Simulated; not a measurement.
Consider armchair SiC nanoribbon (N = 3, H edges).

The structure is that after relaxation.

The cell holds 10 atoms: 3 Si, 3 C and 4 H. Its edges and angles: a = 12.560 Å, b = 7.000 Å, c = 5.224 Å, α = 90.0°, β = 90.0°, γ = 90.0°. Vacuum lies along a and b. The structure's axis is c.

```xyz
10
Lattice="12.5600 0.0000 0.0000 0.0000 7.0000 0.0000 0.0000 0.0000 5.2237" Properties=species:S:1:pos:R:3
Si    4.7461    3.5000    0.0166
Si    7.8138    3.5000    0.0166
C     4.7203    3.5000    1.7473
C     7.8396    3.5000    1.7473
H     3.7868    3.5000    2.3080
H     8.7730    3.5000    2.3080
Si    6.2799    3.5000    2.5908
C     6.2799    3.5000    4.3636
H     3.4720    3.5000    4.4692
H     9.0879    3.5000    4.4692
```

Computed with an electronic-structure code: DFT PBE, plane waves, PAW; relaxation at a fixed period. Settings: stretch 0.96, cutoff 420 eV, 1×1×12 k-mesh, smearing width 0.05 eV, PAW set soft 2. Values taken over the cell's volume include its vacuum.

**Question.** What does the calculation give for the electronic bands?

The 28 valence electrons fill 14 bands exactly, which allows a gap. The path shows an indirect gap of 2.41 eV (valence top at Γ, conduction bottom at Z). The least direct gap is 2.45 eV.

Electronic bands along the path, in eV, zero at the Fermi level:

```csv
point,band 11,band 12,band 13,band 14,band 15,band 16,band 17,band 18
Γ,-3.56,-3.42,-2.07,-1.19,1.26,2.11,2.24,2.53
halfway,-3.80,-3.47,-1.99,-1.96,1.64,1.98,2.40,2.83
Z,-3.76,-3.32,-2.98,-1.83,1.22,2.80,3.00,3.21
```

Measured cost: 19 s on 4 threads of Arm Neoverse V1, shared host (relaxation of atoms and bands, PBE, Si3H4C3, 10 atoms, k-mesh 1×1×12, cutoff 420 eV).

[Logs are printed without paths, hosts, clocks, repeated set-up lines and the standing remarks that a program may print on its own settings, such as how far it seeks lower states.]

[Hosts, paths, dates, database ids (printed as entryN), source tags and the programs' standing remarks are cut or masked in the printed files.]
